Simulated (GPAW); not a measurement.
## Ca(100): dipole along the normal against field, fitted and tested on a withheld row

System: Ca(100), 8 Ca in the cell. Cell as run: a = 3.946, b = 3.946, c = 33.530 Å, angles 90.0, 90.0, 90.0°, 8 atoms. From the study “Screening of a field by a 8-layer slab of Ca(100)”.

Method: GPAW, PAW setups; slab in vacuum, relaxation; induced dipole against applied field (GPAW 26.7.0). Settings shared by all rows: cutoff 400 eV. The in-plane lattice was kept as typed, which isn't the functional's own and leaves some strain; spin-orbit coupling and temperature are left out.

The table, with one value held back:

| field (V/Å) | dipole along the normal (e·Å) |
| --- | --- |
| -0.2 | -0.418 |
| -0.1 | ? |
| -0.05 | -0.103 |
| 0 | 0.001 |
| 0.05 | 0.106 |
| 0.1 | 0.211 |
| 0.2 | 0.420 |
| 0.3 | 0.630 |

**Question.** Choose a law, fit it, and give the withheld dipole along the normal (field = -0.1 V/Å).

**Law.** In a weak field the induced dipole is proportional to the field, so the points should lie on a straight line whose intercept is the permanent dipole. In symbols, p = c0 + c1 F, with dipole along the normal in e·Å.

**Fit.** Least squares on 7 rows: the means are 0.0571429 for F and 0.121 for the value; the sums about the means are Sxx = 0.162143 and Sxy = 0.33975. So c1 = Sxy/Sxx = 2.09537 and c0 = 0.121 − c1 × 0.0571429 = 0.0012643.

| field (V/Å) | computed | fit | computed − fit |
| --- | --- | --- | --- |
| -0.2 | -0.418 | -0.4178 | -0.0002 |
| -0.05 | -0.103 | -0.1035 | 0.0005 |
| 0 | 0.001 | 0.0013 | -0.0003 |
| 0.05 | 0.106 | 0.1060 | 0.0000 |
| 0.1 | 0.211 | 0.2108 | 0.0002 |
| 0.2 | 0.420 | 0.4203 | -0.0003 |
| 0.3 | 0.630 | 0.6299 | 0.0001 |

The slope, 2.1 e Å²/V, is the response of the cell; times 14.40 eV Å it is a polarisability volume α of 30.2 Å³. Over the cell's area of 15.57 Å², 4πα/A = 24.4 Å, which in a slab model is d (1 − 1/ε).

**Prediction.** At field = -0.1 V/Å the law predicts -0.2083 e·Å. The computed value is -0.208 e·Å, within one unit of its last digit of the prediction. The row lies between fitted rows, so this is an interpolation. The miss is of the size of the rounding of the printed values.

Measured cost of this study's runs, whether or not they are used above (GPAW, whole script, PBE, Ca, 8 atoms, k-mesh 8×8, cutoff 400 eV): 8 runs, 7 to 13 min each, on 1 thread of Arm Neoverse V2, shared host.

[Hosts, paths, dates, database ids (printed as entryN), source tags and the programs' standing remarks are cut or masked in the printed files.]
